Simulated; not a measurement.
## The honeycomb ZnO bilayer (AB) under a gate

Wanted: Fermi level and gate voltage of the honeycomb ZnO bilayer (AB) as it is charged.

Method: plane-wave DFT, PBE-D3(BJ), built-in PAW.

Most raw output is cut from this account.

## (1) Set-up

The cell holds 4 atoms: 2 O and 2 Zn. Cell: a = 3.290 Å, b = 3.290 Å, c = 36.800 Å, α = 90.0°, β = 90.0°, γ = 120.0°. Regions: layer 1: honeycomb ZnO, 2 atoms (1 O and 1 Zn); layer 2: honeycomb ZnO, 2 atoms (1 O and 1 Zn). Vacuum lies along c.

## (2) Relaxation

The starting cell is a guess, so the in-plane lattice and the atoms are relaxed first, with the slab cut off from its images along the normal.

Contents of input.yaml:

```yaml
crystal:
  lattice:
    - [3.29, 0.0, 0.0]
    - [-1.645, 2.8492235785, 0.0]
    - [0.0, 0.0, 36.7999999987]
  atoms:
    - { symbol: O, position: [0.6666666667, 0.3333333333, 0.4605978261] }
    - { symbol: Zn, position: [0.3333333333, 0.6666666667, 0.4605978261] }
    - { symbol: O, position: [0.0, 0.0, 0.5394021739] }
    - { symbol: Zn, position: [0.6666666667, 0.3333333333, 0.5394021739] }
  periodic: [true, true, false]
kpoints:
  mp_grid: { grid: [12, 12, 1] }
hamiltonian:
  xc: pbe
  dispersion: d3bj
scf:
  occupations: { method: fermi_dirac, width: 0.05 }
  convergence: { dr2_threshold: 1.0e-09 }
relax:
  f_tol: 0.004
  max_steps: 90
  cell: {}
output:
  write_potential: true
  write_density: true
  volumetric_format: npy
```

Run with:

```
$ dft run input.yaml --threads 8 --pin off --max-ram 16384MiB --backend cpu --events-out ev --progress --plain --runs-dir out
```

Run time: 16 s. Hardware: 8 threads of Arm Neoverse V1, shared host; peak memory 0.82 GiB.

Step by step:

| step | energy less that of the first step (eV) | largest force component (eV/Å) | volume (Å³) |
| --- | --- | --- | --- |
| 1 | 0.0000 | 0.2254 | 344.96 |
| 2 | -0.0243 | 0.1732 | 344.05 |
| 3 | -0.0298 | 0.0254 | 344.66 |
| 4 | -0.0309 | 0.0049 | 344.68 |
| 5 | -0.0305 | 0.0032 | 345.32 |
| 6 | -0.0308 | 0.0031 | 344.79 |
| 7* | -0.0307 | 0.0031 | 344.79 |

Relaxation steps marked * repeat the geometry before them on a plane-wave basis chosen anew for their cell, so energy and pressure can jump there. Relaxation step 5 was tried and not accepted.

Forces are held to the 6 operations that the run works with; a distortion that breaks them can't arise in this run.

| cell as run | before | after | change |
| --- | --- | --- | --- |
| a (Å) | 3.290 | 3.289 | -0.0 % |
| b (Å) | 3.290 | 3.289 | -0.0 % |

The atoms that moved most (Å, along periodic axes as changes of fractional coordinates times the final cell, across vacuum about the mean position):

| atom | dx | dy | dz | length |
| --- | --- | --- | --- | --- |
| Zn4 | 0.000 | 0.000 | -0.170 | 0.170 |
| Zn2 | 0.000 | 0.000 | 0.156 | 0.156 |
| O1 | 0.000 | 0.000 | 0.113 | 0.113 |
| O3 | 0.000 | 0.000 | -0.098 | 0.098 |

Final coordinates:

```xyz
4
Lattice="3.2892 0.0000 0.0000 -1.6446 2.8485 0.0000 0.0000 0.0000 36.8000" Properties=species:S:1:pos:R:3
O     1.6446    0.9495   17.0632
Zn    0.0000    1.8990   17.1056
O     0.0000    0.0000   19.7516
Zn    1.6446    0.9495   19.6796
```

The lattice constant a goes from 3.290 to 3.289 Å.

## (3) Gated layer, added electrons 0, start network

The slab is cut off from its images along the normal. A charged sheet stands for each gate, the layer takes the opposite charge, and a barrier ahead of the sheet keeps electrons from leaking to it. The uncharged case sets the zero; a dense mesh is needed because few carriers fill a small part of the zone.

The cell differs from the one that the last finished run ended in (c 36.800 → 35.588 Å).

Contents of input.yaml:

```yaml
crystal:
  lattice:
    - [3.2891748326, 0.0, 0.0]
    - [-1.6445874163, 2.8485089625, 0.0]
    - [0.0, 0.0, 35.5883802729]
  atoms:
    - { symbol: O, position: [0.6666666667, 0.3333333333, 0.4622295219] }
    - { symbol: Zn, position: [0.3333333333, 0.6666666667, 0.463419883] }
    - { symbol: O, position: [0.0, 0.0, 0.5377704781] }
    - { symbol: Zn, position: [0.6666666667, 0.3333333333, 0.5357455239] }
  periodic: [true, true, false]
  symmetry: { detect: true }
kpoints:
  mp_grid: { grid: [84, 84, 1] }
  band_path:
    path: [[0, 0, 0], [0.5, 0, 0], [0.33333333, 0.33333333, 0], [0, 0, 0]]
    npoints: 16
hamiltonian:
  xc: pbe
  dispersion: d3bj
scf:
  occupations: { method: fermi_dirac, width: 0.02585 }
  convergence: { dr2_threshold: 1.0e-10 }
output:
  forces: true
  eigenvalues: true
  dos: { projected: true, e_range: [-3, 3], de: 0.01 }
  write_potential: true
  write_density: true
  volumetric_format: npy
  elf: true
external_charges:
  - { charge: 0, barrier: 10, axis: 3, height: 22.638, sigma: 0.25 }
```

It took 1.7 min on 8 threads; peak memory 3.5 GiB; 14 min of CPU time.

Numbers from this step:

```
gap on the k-mesh                                                                   : 1.016 eV
gap along the path                                                                  : 1.016 eV
smallest direct gap along the path                                                  : 1.016 eV
gap, the smaller of path and mesh                                                   : 1.016 eV
potential beyond the upper barrier and gate, less the barrier, from the Fermi level : 4.940 eV
```

Running mean over a fixed 2.5 Å (it still follows the layers) of the planar mean; beyond a gate it holds the 10 eV model barrier. Table of electron's electrostatic potential energy less the Fermi level by z:

| z (Å) | electron's electrostatic potential energy less the Fermi level (eV) |
| --- | --- |
| 4 | 4.21 |
| 5 | 4.21 |
| 6 | 4.21 |
| 7 | 4.21 |
| 8 | 4.21 |
| 9 | 4.21 |
| 10 | 4.21 |
| 11 | 4.21 |
| 12 | 4.21 |
| 13 | 4.21 |
| 14 | 4.08 |
| 15 | 1.37 |
| 16 | -3.99 |
| 17 | -4.33 |
| 18 | -3.65 |
| 19 | -3.91 |
| 20 | -1.82 |
| 21 | 4.19 |
| 22 | 7.38 |
| 23 | 11.4 |
| 24 | 14.7 |
| 25 | 14.9 |
| 26 | 14.9 |
| 27 | 14.9 |
| 28 | 14.9 |
| 29 | 14.9 |
| 30 | 14.9 |
| 31 | 14.9 |
| 32 | 14.9 |

The density of states has structure finer than the step of the table below, so its rows give means over 0.1 eV, whole bins alone (the curve runs from -3 to 2.47 eV). Peaks (eV: height): -2.56: 5.69, -2.44: 6.36, -2.34: 10.8, -2.11: 6.42, -1.71: 7.20, -1.39: 9.37.

Density of states against energy, zero at the Fermi level of the run, which the smearing sets inside the gap; means over each step:

energy (eV), density of states (states/eV a cell) and a bar:
```
     -2.9        2.0 #########
     -2.8        1.9 ########
     -2.7        2.0 ########
     -2.6        2.9 ############
     -2.5        4.4 ###################
     -2.4        5.3 #######################
     -2.3        4.9 #####################
     -2.2        4.3 ###################
     -2.1        5.3 #######################
     -2.0        4.2 ##################
     -1.9        2.6 ###########
     -1.8        1.5 #######
     -1.7        4.2 ##################
     -1.6        4.1 ##################
     -1.5        4.5 ###################
     -1.4        6.9 ##############################
     -1.3        5.1 ######################
     -1.2        1.4 ######
     -1.1        0.7 ###
     -1.0        0.7 ###
     -0.9        0.6 ###
     -0.8        0.6 ###
     -0.7        0.6 ###
     -0.6        0.6 ##
     -0.5        0.1 
     -0.4        0.0 
     -0.3        0.0 
     -0.2        0.0 
     -0.1        0.0 
      0.0        0.0 
      0.1        0.0 
      0.2        0.0 
      0.3        0.0 
      0.4        0.0 
      0.5        0.1 
      0.6        0.1 
      0.7        0.1 
      0.8        0.1 #
      0.9        0.1 #
      1.0        0.1 #
      1.1        0.2 #
      1.2        0.2 #
      1.3        0.2 #
      1.4        0.2 #
      1.5        0.2 #
      1.6        0.2 #
      1.7        0.2 #
      1.8        0.2 #
      1.9        0.2 #
      2.0        0.3 #
      2.1        0.3 #
      2.2        0.3 #
      2.3        0.3 #
      2.4        0.5 ##
```

Projected DOS per atom over height of the atomic layer and energy from the Fermi level. Layers: ZnO ZnO from below.

Ten even steps from '_' (0.00 states/eV) to '@' (2.32 states/eV), each cell a mean:
```
____
____
____
____
____
____
____
____
____
____
____
____
__..
__..
__..
::@@
--++
--::
++==
==++
::::
::..
```
Columns: height of the atomic layer (Å) from 16.5 to 19.1; rows upwards: energy from the Fermi level (eV) from -2.98 to 2.47.

The electronic bands at the labelled points (eV, zero at the Fermi level of the run, which the smearing sets inside the gap):

| point | band 15 | band 16 | band 17 | band 18 | band 19 | band 20 | band 21 | band 22 |
| --- | --- | --- | --- | --- | --- | --- | --- | --- |
| Γ | -1.15 | -1.15 | -0.53 | -0.53 | 0.48 | 2.32 | 4.01 | 4.54 |
| halfway | -2.40 | -2.04 | -1.71 | -1.40 | 2.64 | 3.72 | 4.97 | 5.54 |
| M | -3.01 | -2.34 | -2.11 | -1.39 | 4.44 | 4.99 | 6.02 | 6.83 |
| halfway | -3.71 | -3.05 | -2.00 | -1.32 | 4.94 | 5.55 | 6.42 | 6.88 |
| K | -4.20 | -4.00 | -1.89 | -1.25 | 5.43 | 6.17 | 6.84 | 7.01 |
| halfway | -2.60 | -2.38 | -1.87 | -1.62 | 3.16 | 4.11 | 5.18 | 5.89 |
| Γ | -1.15 | -1.15 | -0.53 | -0.53 | 0.48 | 2.32 | 4.01 | 4.54 |

Electrostatic potential energy in the ca plane at fractional y = 0.333, with atoms of O and Zn within 0.2 Å of it. With pseudopotentials it is smooth inside the atoms' cores, unlike the true potential.

Ten even steps from '0' (-38 eV) to '9' (10 eV), each cell a mean:
```
77777777777777777777765677764346777777899999
77777777777777777777620267641003677777899999
77777777777777777777500057620001677777899999
77777777777777777777500167630002677777899999
77777777777777777777753577752124677777899999
77777777777777777777766677776567777777899999
77777777777777777777665667777777777777899999
77777777777777777777665567777777777777899999
77777777777777777777766677777677777777899999
```
Columns run along c (16.0 Å, from fractional 0.24 to 0.69 of the cell; values clipped at the 3rd and 97th percentile), rows up along a (3.3 Å). Atoms in or near the plane, at fractional coordinates: O at (0.46, 0.67), Zn at (0.54, 0.67).

ELF in the ca plane at fractional y = 0.333, with atoms of O and Zn within 0.2 Å of it. It is the smooth field of the valence electrons, not physical close to the nuclei.

Ten even steps from '0' (0.00) to '9' (0.81), each cell a mean:
```
00000000000000000013577641011111100000000000
00000000000000000136999983111001110000000000
00000000000000000147985993110001210000000000
00000000000000000137997983110001210000000000
00000000000000000024799862111111110000000000
00000000000000000012344321012222100000000000
00000000000000000001111110024554210000000000
00000000000000000001111110025664210000000000
00000000000000000001122210023333210000000000
```
Columns run along c (16.0 Å, from fractional 0.24 to 0.69 of the cell), rows up along a (3.3 Å). Atoms in or near the plane, at fractional coordinates: O at (0.46, 0.67), Zn at (0.54, 0.67).

Valence density in the ca plane at fractional y = 0.333, with atoms of O and Zn within 0.2 Å of it. It is the smooth field of the valence electrons, not physical close to the nuclei.

Ten steps, logarithmic in the rise over the least value, from '0' (0 e/Å³) to '9' (29 e/Å³), each cell a mean:
```
00000000000000000000122210012221000000000000
00000000000000000001245421024652000000000000
00000000000000000001366531127983100000000000
00000000000000000001356521126873100000000000
00000000000000000000134310013431000000000000
00000000000000000000112110001111000000000000
00000000000000000000011100001111000000000000
00000000000000000000011100001111000000000000
00000000000000000000011100001111000000000000
```
Columns run along c (16.0 Å, from fractional 0.24 to 0.69 of the cell), rows up along a (3.3 Å). Atoms in or near the plane, at fractional coordinates: O at (0.46, 0.67), Zn at (0.54, 0.67).

The gap, the smaller of path and mesh, is 1.016 eV.

## (4) Gated layer, added electrons 1×10¹³ per cm², start atoms

input.yaml, the sections that differ from step 3:

```yaml
total_charge: -0.009369
kpoints:
  mp_grid: { grid: [84, 84, 1] }
output:
  forces: true
  eigenvalues: true
  write_potential: true
  write_density: true
  volumetric_format: npy
external_charges:
  - { charge: 0, barrier: 10, axis: 3, height: 22.638, sigma: 0.25 }
  - { charge: 0.009369, axis: 3, height: 24.138, sigma: 0.5 }
# crystal, hamiltonian, scf: as in step 3
```

Run time: 2.5 min. Hardware: 8 threads; peak memory 3.6 GiB; 19 min of CPU time.

Numbers from this step:

* energy at zero smearing: -7773.4763 eV
* potential beyond the upper barrier and gate, less the barrier, from the Fermi level: 3.616 eV

Force by atom:

| atom | x (eV/Å) | y (eV/Å) | z (eV/Å) | size |
| --- | --- | --- | --- | --- |
| O1 | 0.0000 | 0.0000 | 0.0248 | 0.0248 |
| Zn2 | 0.0000 | 0.0000 | -0.0179 | 0.0179 |
| O3 | 0.0000 | 0.0000 | 0.0471 | 0.0471 |
| Zn4 | 0.0000 | 0.0000 | -0.0575 | 0.0575 |

Against the uncharged case this takes +1.32 V.

## (5) Gated layer, added electrons 3×10¹³ per cm², start atoms

input.yaml, as its differences from that of step 4:

```diff
@@ -12,3 +12,3 @@
   symmetry: { detect: true }
-total_charge: -0.009369
+total_charge: -0.028108
 kpoints:
@@ -29,2 +29,2 @@
   - { charge: 0, barrier: 10, axis: 3, height: 22.638, sigma: 0.25 }
-  - { charge: 0.009369, axis: 3, height: 24.138, sigma: 0.5 }
+  - { charge: 0.028108, axis: 3, height: 24.138, sigma: 0.5 }
```

Wall time 1.8 min (8 threads); peak memory 3.6 GiB; 14 min of CPU time.

Against the uncharged case this takes +2.95 V.

## (6) Gated layer, added electrons 6×10¹³ per cm², start atoms

input.yaml, as its differences from that of step 5:

```diff
@@ -12,3 +12,3 @@
   symmetry: { detect: true }
-total_charge: -0.028108
+total_charge: -0.056215
 kpoints:
@@ -29,2 +29,2 @@
   - { charge: 0, barrier: 10, axis: 3, height: 22.638, sigma: 0.25 }
-  - { charge: 0.028108, axis: 3, height: 24.138, sigma: 0.5 }
+  - { charge: 0.056215, axis: 3, height: 24.138, sigma: 0.5 }
```

Wall time 1.8 min (8 threads); peak memory 3.6 GiB; 14 min of CPU time.

Against the uncharged case this takes +5.26 V.

## (7) Gated layer, added electrons 10×10¹³ per cm², start atoms

input.yaml, as its differences from that of step 6:

```diff
@@ -12,3 +12,3 @@
   symmetry: { detect: true }
-total_charge: -0.056215
+total_charge: -0.093692
 kpoints:
@@ -29,2 +29,2 @@
   - { charge: 0, barrier: 10, axis: 3, height: 22.638, sigma: 0.25 }
-  - { charge: 0.056215, axis: 3, height: 24.138, sigma: 0.5 }
+  - { charge: 0.093692, axis: 3, height: 24.138, sigma: 0.5 }
```

Elapsed: 1.7 min, on 8 threads; peak memory 3.6 GiB.

Against the uncharged case this takes +8.07 V.

## (8) Gated layer, added electrons -1×10¹³ per cm², start atoms

input.yaml, as its differences from that of step 7:

```diff
@@ -12,3 +12,3 @@
   symmetry: { detect: true }
-total_charge: -0.093692
+total_charge: 0.009369
 kpoints:
@@ -29,2 +29,2 @@
   - { charge: 0, barrier: 10, axis: 3, height: 22.638, sigma: 0.25 }
-  - { charge: 0.093692, axis: 3, height: 24.138, sigma: 0.5 }
+  - { charge: -0.009369, axis: 3, height: 24.138, sigma: 0.5 }
```

Wall time 2.1 min (8 threads); peak memory 3.6 GiB.

Against the uncharged case this takes -1.26 V.

## (9) Gated layer, added electrons -3×10¹³ per cm², start atoms

input.yaml, as its differences from that of step 8:

```diff
@@ -12,3 +12,3 @@
   symmetry: { detect: true }
-total_charge: 0.009369
+total_charge: 0.028108
 kpoints:
@@ -29,2 +29,2 @@
   - { charge: 0, barrier: 10, axis: 3, height: 22.638, sigma: 0.25 }
-  - { charge: -0.009369, axis: 3, height: 24.138, sigma: 0.5 }
+  - { charge: -0.028108, axis: 3, height: 24.138, sigma: 0.5 }
```

Elapsed: 2.9 min, on 8 threads; peak memory 3.5 GiB.

Against the uncharged case this takes -2.78 V.

## (10) Gated layer, added electrons -6×10¹³ per cm²

input.yaml, the sections that differ from step 9:

```yaml
total_charge: 0.056215
kpoints:
  mp_grid: { grid: [84, 84, 1] }
  band_path:
    path: [[0, 0, 0], [0.5, 0, 0], [0.33333333, 0.33333333, 0], [0, 0, 0]]
    npoints: 16
output:
  forces: true
  eigenvalues: true
  dos: { projected: true, e_range: [-3, 3], de: 0.01 }
  write_potential: true
  write_density: true
  volumetric_format: npy
  elf: true
external_charges:
  - { charge: 0, barrier: 10, axis: 3, height: 22.638, sigma: 0.25 }
  - { charge: -0.056215, axis: 3, height: 24.138, sigma: 0.5 }
# crystal, hamiltonian, scf: as in step 9
```

The job ended after 2.6 min (8 threads; peak memory 3.6 GiB).

The density of states has structure finer than the step of the table below, so its rows give means over 0.2 eV, whole bins alone (the curve runs from -3 to 2 eV). Peaks (eV: height): -2.74: 5.48, -1.87: 5.39, -1.76: 7.63, -1.61: 8.01, -1.42: 6.30, -1.01: 7.48, -0.68: 9.97.

Table of density of states by energy, zero at the Fermi level; means over each step:

| energy (eV) | density of states (states/eV a cell) |
| --- | --- |
| -2.8 | 3.54 |
| -2.6 | 2.27 |
| -2.4 | 2.16 |
| -2.2 | 2.03 |
| -2.0 | 2.03 |
| -1.8 | 4.47 |
| -1.6 | 4.61 |
| -1.4 | 4.81 |
| -1.2 | 2.62 |
| -1.0 | 3.35 |
| -0.8 | 4.55 |
| -0.6 | 5.13 |
| -0.4 | 0.804 |
| -0.2 | 0.633 |
| 0.0 | 0.563 |
| 0.2 | 0.0112 |
| 0.4 | 0 |
| 0.6 | 0 |
| 0.8 | 0 |
| 1.0 | 0 |
| 1.2 | 0.0334 |
| 1.4 | 0.110 |
| 1.6 | 0.134 |
| 1.8 | 0.158 |

Against the uncharged case this takes -5.07 V.

## (11) Gated layer, added electrons -10×10¹³ per cm²

input.yaml, as its differences from that of step 10:

```diff
@@ -12,3 +12,3 @@
   symmetry: { detect: true }
-total_charge: 0.056215
+total_charge: 0.093692
 kpoints:
@@ -34,2 +34,2 @@
   - { charge: 0, barrier: 10, axis: 3, height: 22.638, sigma: 0.25 }
-  - { charge: -0.056215, axis: 3, height: 24.138, sigma: 0.5 }
+  - { charge: -0.093692, axis: 3, height: 24.138, sigma: 0.5 }
```

Wall time 2.7 min (8 threads); peak memory 3.6 GiB; 22 min of CPU time.

The density of states has structure finer than the step of the table below, so its rows give means over 0.1 eV, whole bins alone (the curve runs from -3 to 1.99 eV). Peaks (eV: height): -2.65: 4.84, -1.66: 7.55, -1.50: 6.95, -1.44: 5.46, -1.32: 6.33, -0.91: 7.46, -0.56: 8.53.

Table of density of states by energy, zero at the Fermi level; means over each step:

energy (eV), density of states (states/eV a cell) and a bar:
```
     -2.9       2.83 ##############
     -2.8       3.04 ###############
     -2.7       3.84 ##################
     -2.6       2.68 #############
     -2.5       2.25 ###########
     -2.4       1.97 #########
     -2.3       2.15 ##########
     -2.2       2.32 ###########
     -2.1       2.00 ##########
     -2.0       1.94 #########
     -1.9       2.01 ##########
     -1.8       2.62 #############
     -1.7       4.65 ######################
     -1.6       4.42 #####################
     -1.5       4.60 ######################
     -1.4       4.57 ######################
     -1.3       5.13 #########################
     -1.2       4.15 ####################
     -1.1       2.46 ############
     -1.0       1.52 #######
     -0.9       4.17 ####################
     -0.8       3.88 ###################
     -0.7       4.13 ####################
     -0.6       6.25 ##############################
     -0.5       5.72 ###########################
     -0.4       2.18 ##########
     -0.3       0.69 ###
     -0.2       0.66 ###
     -0.1       0.63 ###
      0.0       0.60 ###
      0.1       0.56 ###
      0.2       0.07 
      0.3       0.00 
      0.4       0.00 
      0.5       0.00 
      0.6       0.00 
      0.7       0.00 
      0.8       0.00 
      0.9       0.00 
      1.0       0.00 
      1.1       0.00 
      1.2       0.00 
      1.3       0.00 
      1.4       0.10 
      1.5       0.11 #
      1.6       0.12 #
      1.7       0.13 #
      1.8       0.15 #
      1.9       0.16 #
```

Against the uncharged case this takes -8.13 V.

[end of part 1 of 2]

[Logs are printed without paths, hosts, clocks, repeated set-up lines and the standing remarks that a program may print on its own settings, such as how far it seeks lower states.]

[Hosts, paths, dates, database ids (printed as entryN), source tags and the programs' standing remarks are cut or masked in the printed files.]

[Maps of the electrostatic potential energy from the program leave out the sawtooth potential of an applied field or a dipole correction, so their vacuum need not be flat; planar profiles and work functions include it.]

[The density of states shown here was stored with 400 of the rows of the run's finer table, so its peaks can read low, often by over a quarter, or be missed, and its means over a window can be off by a tenth or more.]
